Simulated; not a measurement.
# F-CC-F chair bilayer (AB) in a perpendicular field, part 2 of 2

Wanted: the out-of-plane response of the F-CC-F chair bilayer (AB). A positive field points along +c.

Plane-wave DFT, PBE-D3(BJ), built-in PAW (the session's first sound run).

So far. Step 8 (Single point, field 0.35 V/Å): The dipole is 0.0779 e·Å, and the gap 2.324 eV.

## 9. Response, atoms held

This step: plane-wave DFT, PBE-D3(BJ), built-in PAW; response to a field along the normal, atoms held.

The dipoles give the slope, and the difference of two potentials shows where the field is screened.

Numbers from this step:

```yaml
equivalent_conductor_thickness_p_eps_0ae: 6.892 Å
distance_between_the_outer_atoms: 9.174 Å
```

Table of dipole of the cell by applied field:

```
applied field (V/Å)  dipole of the cell (e·Å)
             -0.200                   -0.0445
             -0.100                   -0.0223
              0.000                   -1.8e-6
              0.100                    0.0223
              0.200                    0.0445
              0.350                    0.0779
```

Local field over the applied field, running mean. From the potentials at -0.1 and 0.1 V/Å; running mean over 2.5 Å. Local field over applied field against z:

z (Å), local field over applied field and a bar from the least value:
```
      4.5       1.00 ##############################
      5.0       1.00 ##############################
      5.5       1.00 ##############################
      6.0       1.00 ##############################
      6.5       0.99 ##############################
      7.0       0.96 #############################
      7.5       0.87 #########################
      8.0       0.73 ####################
      8.5       0.59 ##############
      9.0       0.45 #########
      9.5       0.30 ###
     10.0       0.23 
     10.5       0.22 
     11.0       0.22 
     11.5       0.25 #
     12.0       0.38 ######
     12.5       0.52 ###########
     13.0       0.62 ################
     13.5       0.67 #################
     14.0       0.65 #################
     14.5       0.56 #############
     15.0       0.43 ########
     15.5       0.28 ##
     16.0       0.23 
     16.5       0.22 
     17.0       0.22 
     17.5       0.26 #
     18.0       0.40 #######
     18.5       0.54 ############
     19.0       0.68 ##################
     19.5       0.83 #######################
     20.0       0.94 ############################
     20.5       0.99 #############################
     21.0       1.00 ##############################
     21.5       1.00 ##############################
     22.0       1.00 ##############################
     22.5       1.00 ##############################
     23.0       1.00 ##############################
```

The induced electron density oscillates, so the rows of the table below give means over windows of 0.5 Å about each position, cut where the curve ends. Its maxima inside the range that stand out by 2 % of the span (Å: e/Å³ per V/Å): 8.49: 0.00456, 9.20: 0.00131, 10.33: 0.00447, 11.46: 0.00112, 12.17: -2.1e-4, 14.44: 0.00454, 15.14: 0.00134, 16.28: 0.00447, 17.41: 0.00114, 18.12: -1.9e-4. Its minima: 9.06: 1.9e-4, 9.77: -0.00114, 10.90: -0.00447, 12.03: -0.00134, 12.74: -0.00454, 15.00: 2.1e-4, 15.71: -0.00112, 16.84: -0.00447, 17.97: -0.00131, 18.68: -0.00456.

Electrons, planar mean, per unit field. The induced electron density by z; means over each step:

```
z (Å)  induced electron density (e/Å³ per V/Å)
  5.0                                   1.6e-7
  5.5                                   8.4e-7
  6.0                                   4.6e-6
  6.5                                   2.5e-5
  7.0                                   1.3e-4
  7.5                                   5.8e-4
  8.0                                  0.00216
  8.5                                  0.00406
  9.0                                  0.00112
  9.5                                  -1.5e-4
 10.0                                   8.0e-4
 10.5                                  0.00178
 11.0                                 -0.00282
 11.5                                   7.0e-4
 12.0                                  -7.1e-4
 12.5                                 -0.00289
 13.0                                 -0.00320
 13.5                                  -4.4e-4
 14.0                                  0.00221
 14.5                                  0.00390
 15.0                                   9.6e-4
 15.5                                  -3.9e-4
 16.0                                  0.00137
 16.5                                   8.9e-4
 17.0                                 -0.00241
 17.5                                   6.9e-4
 18.0                                  -7.2e-4
 18.5                                 -0.00335
 19.0                                 -0.00307
 19.5                                  -9.3e-4
 20.0                                  -2.2e-4
 20.5                                  -4.4e-5
 21.0                                  -8.4e-6
 21.5                                  -1.5e-6
 22.0                                  -2.7e-7
```

The smaller of the gaps on the path and on the k-mesh, counted as 0 under 0.03 eV; in a wide-gap layer a fall can come from a state in the tilted vacuum. Gap against applied field:

| applied field (V/Å) | gap (eV) |
| --- | --- |
| -0.200 | 2.69 |
| -0.100 | 2.92 |
| 0.000 | 3.09 |
| 0.100 | 2.92 |
| 0.200 | 2.69 |
| 0.350 | 2.32 |

By hand: between -0.1 and 0.1 V/Å the dipole changes by 0.04452 e·Å, a slope of 0.2226 e·Å²/V. A perfect conductor of thickness t has p = ε₀AEt, so t = 180.95 × 0.2226 / 5.845 = 6.89 Å (e/ε₀ = 180.95 V·Å, A in Å²).

The induced dipole is that of a conductor 6.89 Å thick.

## 10. Same geometry, cutoff 420 eV, functional LDA

This step: plane-wave DFT, LDA, built-in PAW.

The geometry is kept and the functional is LDA; other changes against the main runs: SCF threshold 1.0e-10 → 1.0e-09 eV, k-mesh 24×24×1 → 12×12×1 and no dispersion term, which doesn't act on the electrons.

The input, input.yaml:

```yaml
crystal:
  lattice:
    - [2.5978529403, 0.0, 0.0]
    - [-1.2989264701, 2.2498066416, 0.0]
    - [0.0, 0.0, 27.1744836199]
  atoms:
    - { symbol: F, position: [0.6666666667, 0.3333333333, 0.3311930459] }
    - { symbol: C, position: [0.6666666667, 0.3333333333, 0.3816610032] }
    - { symbol: C, position: [0.3333333333, 0.6666666667, 0.399771972] }
    - { symbol: F, position: [0.3333333333, 0.6666666667, 0.4502288638] }
    - { symbol: F, position: [0.0, 0.0, 0.5497711362] }
    - { symbol: C, position: [0.0, 0.0, 0.600228028] }
    - { symbol: C, position: [0.6666666667, 0.3333333333, 0.6183389968] }
    - { symbol: F, position: [0.6666666667, 0.3333333333, 0.6688069541] }
kpoints:
  mp_grid: { grid: [12, 12, 1] }
hamiltonian:
  xc: lda
scf:
  occupations: { method: fermi_dirac, width: 0.02585 }
  convergence: { dr2_threshold: 1.0e-09 }
efield:
  axis: 3
  dipole_correction: true
  ramp_position: 0.97
  ramp_width: 0.06
  amplitude: 0.1
output:
  write_potential: true
  write_density: true
  volumetric_format: npy
```

Run with:

```bash
$ dft run input.yaml --threads 4 --pin off --max-ram 6144MiB --backend cpu --events-out ev --progress --plain --runs-dir out
```

Elapsed: 13 s, on 4 threads of Arm Neoverse N1, shared host; peak memory 0.39 GiB; 25 s of CPU time.

This step gave:

| Quantity | Value |
| --- | --- |
| dipole along the normal | 0.02232 e·Å |

The dipole is 0.0223 e·Å.

## 11. Same geometry, cutoff 420 eV, functional LDA (run 2)

The same run in the opposite field.

Changes to input.yaml since step 10:

```diff
@@ -26,3 +26,3 @@
   ramp_width: 0.06
-  amplitude: 0.1
+  amplitude: -0.1
 output:
```

It took 14 s on 4 threads; peak memory 0.39 GiB.

The dipole is -0.0223 e·Å.

## 12. Response at this level

This step: plane-wave DFT, LDA, built-in PAW; response to a field along the normal, atoms held.

The two signs of the field give the slope at this level.

This step gave:

```
equivalent conductor thickness p/(ε₀AE) : 6.910 Å
```

The induced dipole is that of a conductor 6.91 Å thick.

## 13. Same geometry, cutoff 420 eV, functional PBE

This step: plane-wave DFT, PBE, built-in PAW.

The geometry is kept and the functional is PBE; other changes against the main runs: SCF threshold 1.0e-10 → 1.0e-09 eV, k-mesh 24×24×1 → 12×12×1 and no dispersion term, which doesn't act on the electrons.

Changes to input.yaml since step 11:

```diff
@@ -17,3 +17,3 @@
 hamiltonian:
-  xc: lda
+  xc: pbe
 scf:
@@ -26,3 +26,3 @@
   ramp_width: 0.06
-  amplitude: -0.1
+  amplitude: 0.1
 output:
```

The job ended after 13 s (4 threads; peak memory 0.4 GiB).

The dipole is 0.0223 e·Å.

## 14. Same geometry, cutoff 420 eV, functional PBE (run 2)

Changes to input.yaml since step 13:

```diff
@@ -26,3 +26,3 @@
   ramp_width: 0.06
-  amplitude: 0.1
+  amplitude: -0.1
 output:
```

The job ended after 13 s (4 threads; peak memory 0.41 GiB).

The dipole is -0.0223 e·Å.

## 15. Response at this level

This step: plane-wave DFT, PBE, built-in PAW; response to a field along the normal, atoms held.

The induced dipole is that of a conductor 6.89 Å thick.

## 16. Same geometry, cutoff 500 eV, functional r2SCAN

This step: plane-wave DFT, r2SCAN, built-in PAW.

The geometry is kept and the functional is r2SCAN; other changes against the main runs: SCF threshold 1.0e-10 → 1.0e-09 eV, cutoff 420 → 500, k-mesh 24×24×1 → 12×12×1 and no dispersion term, which doesn't act on the electrons.

Changes to input.yaml since step 14:

```diff
@@ -17,3 +17,3 @@
 hamiltonian:
-  xc: pbe
+  xc: r2scan
 scf:
@@ -26,3 +26,3 @@
   ramp_width: 0.06
-  amplitude: -0.1
+  amplitude: 0.1
 output:
```

Run time: 36 s. Hardware: 4 threads; peak memory 0.68 GiB; 69 s of CPU time.

The dipole is 0.0220 e·Å.

## 17. Same geometry, cutoff 500 eV, functional r2SCAN (run 2)

Changes to input.yaml since step 16:

```diff
@@ -26,3 +26,3 @@
   ramp_width: 0.06
-  amplitude: 0.1
+  amplitude: -0.1
 output:
```

Wall time 34 s (4 threads); peak memory 0.68 GiB; 69 s of CPU time.

The dipole is -0.0220 e·Å.

## 18. Response at this level

This step: plane-wave DFT, r2SCAN, built-in PAW; response to a field along the normal, atoms held.

The induced dipole is that of a conductor 6.80 Å thick.

## 19. Same geometry, cutoff 420 eV, functional HSE06

This step: plane-wave DFT, HSE06, built-in PAW.

The geometry is kept and the functional is HSE06; other changes against the main runs: SCF threshold 1.0e-10 → 1.0e-09 eV, k-mesh 24×24×1 → 12×12×1 and no dispersion term, which doesn't act on the electrons.

Changes to input.yaml since step 17:

```diff
@@ -17,3 +17,3 @@
 hamiltonian:
-  xc: r2scan
+  xc: hse06
 scf:
@@ -26,3 +26,3 @@
   ramp_width: 0.06
-  amplitude: -0.1
+  amplitude: 0.1
 output:
```

It took 4 min on 4 threads; peak memory 3.8 GiB; 7.5 min of CPU time.

The dipole is 0.0218 e·Å.

## 20. Same geometry, cutoff 420 eV, functional HSE06 (run 2)

Changes to input.yaml since step 19:

```diff
@@ -26,3 +26,3 @@
   ramp_width: 0.06
-  amplitude: 0.1
+  amplitude: -0.1
 output:
```

Wall time 3.9 min (4 threads); peak memory 3.8 GiB.

The dipole is -0.0217 e·Å.

## 21. The series together

Times are for 4 threads of Arm Neoverse N1, shared host. The runs compared:

```
no.  functional     field  dipole along the normal (e·Å)     time  memory (GiB)
  1         lda   0.1 V/Å                        0.02232     13 s          0.39
  2         lda  -0.1 V/Å                       -0.02232     14 s          0.39
  3         pbe   0.1 V/Å                        0.02226     13 s           0.4
  4         pbe  -0.1 V/Å                       -0.02226     13 s          0.41
  5      r2scan   0.1 V/Å                        0.02198     36 s          0.68
  6      r2scan  -0.1 V/Å                       -0.02198     34 s          0.68
  7       hse06   0.1 V/Å                        0.02175    4 min           3.8
  8       hse06  -0.1 V/Å                       -0.02175  3.9 min           3.8
```

## 22. Response at this level

This step: plane-wave DFT, HSE06, built-in PAW; response to a field along the normal, atoms held.

The induced dipole is that of a conductor 6.73 Å thick.

## 23. The same run with other settings

This step: plane-wave DFT, PBE-D3(BJ), built-in PAW.

An input spoilt on purpose, to show how the run answers: it repeats the earlier run at 0.1 V/Å with scf.occupations from method: fermi_dirac, width: 0.02585 to method: gaussian, width: 2.0, and scf.max_iter set to 75.

Changes to input.yaml since step 20:

```diff
@@ -15,8 +15,13 @@
 kpoints:
-  mp_grid: { grid: [12, 12, 1] }
+  mp_grid: { grid: [24, 24, 1] }
+  band_path:
+    path: [[0, 0, 0], [0.5, 0, 0], [0.33333333, 0.33333333, 0], [0, 0, 0]]
+    npoints: 16
 hamiltonian:
-  xc: hse06
+  xc: pbe
+  dispersion: d3bj
 scf:
-  occupations: { method: fermi_dirac, width: 0.02585 }
-  convergence: { dr2_threshold: 1.0e-09 }
+  occupations: { method: gaussian, width: 2.0 }
+  convergence: { dr2_threshold: 1.0e-10 }
+  max_iter: 75
 efield:
@@ -26,3 +31,3 @@
   ramp_width: 0.06
-  amplitude: -0.1
+  amplitude: 0.1
 output:
```

It took 55 s on 4 threads; peak memory 0.68 GiB; 2.3 min of CPU time.

```
                               quantity  this run  earlier run  difference
          dipole along the normal (e·Å)   0.02961      0.02226      0.0073
                gap along the path (eV)     3.072        2.918        0.15
smallest direct gap along the path (eV)     3.072        2.918        0.15
```

What moves beyond 0.01 in its unit (for the dipole 0.5 % and 5e-5 e·Å): dipole along the normal (+0.00735 e·Å), gap along the path (+0.154 eV) and smallest direct gap along the path (+0.154 eV).

The fault (a smearing of electronvolts) shows in the results, which are not taken further.

## 24. The same run with other settings

An input spoilt on purpose, to show how the run answers: it repeats the earlier run at 0.1 V/Å with efield.amplitude from 0.1 to 0 and efield.dipole_correction from true to false, and scf.max_iter set to 75.

Changes to input.yaml since step 23:

```diff
@@ -23,3 +23,3 @@
 scf:
-  occupations: { method: gaussian, width: 2.0 }
+  occupations: { method: fermi_dirac, width: 0.02585 }
   convergence: { dr2_threshold: 1.0e-10 }
@@ -28,6 +28,6 @@
   axis: 3
-  dipole_correction: true
+  dipole_correction: false
   ramp_position: 0.97
   ramp_width: 0.06
-  amplitude: 0.1
+  amplitude: 0
 output:
```

It took 0.04 s on 4 threads; peak memory 0.06 GiB.

The program refused the input before any cycle.

The program's message: “Error: invalid value for `efield.amplitude`: is zero with dipole_correction: false — the section would apply nothing; set a non-zero amplitude, enable dipole_correction, or remove the block”

The fault put into the input: a field block that applies nothing.

## 25. Results

```
gap without field                          : 3.09 eV
ionisation energy, upper face              : 7.69 eV
electron affinity, upper face              : 4.60 eV
equivalent conductor thickness, atoms held : 6.89 Å
equivalent conductor thickness, LDA        : 6.91 Å
equivalent conductor thickness, PBE        : 6.89 Å
equivalent conductor thickness, r2SCAN     : 6.80 Å
equivalent conductor thickness, HSE06      : 6.73 Å
```

**Reading.** The induced dipole equals that of a perfect conductor 6.89 Å thick, while the outer atoms lie 9.17 Å apart; an out-of-plane ε follows only once a thickness t is chosen, by 1 − 1/ε = 6.89 Å / t. The gap goes from 3.09 eV to 2.32 eV at 0.35 V/Å. In a field the lowest empty level of a wide-gap layer can be a state in the vacuum, whose place depends on the cell. Across the functionals the thickness runs from 6.73 to 6.91 Å; those runs use a coarser k-mesh, so they are to be compared with each other. With the field reversed the gap is 2.69 eV at -0.2 V/Å. Semilocal functionals give gaps that are too small, and excitons are not included.

[Logs are printed without paths, hosts, clocks, repeated set-up lines and the standing remarks that a program may print on its own settings, such as how far it seeks lower states.]

[Hosts, paths, dates, database ids (printed as entryN), source tags and the programs' standing remarks are cut or masked in the printed files.]

[Maps of the electrostatic potential energy from the program leave out the sawtooth potential of an applied field or a dipole correction, so their vacuum need not be flat; planar profiles and work functions include it.]
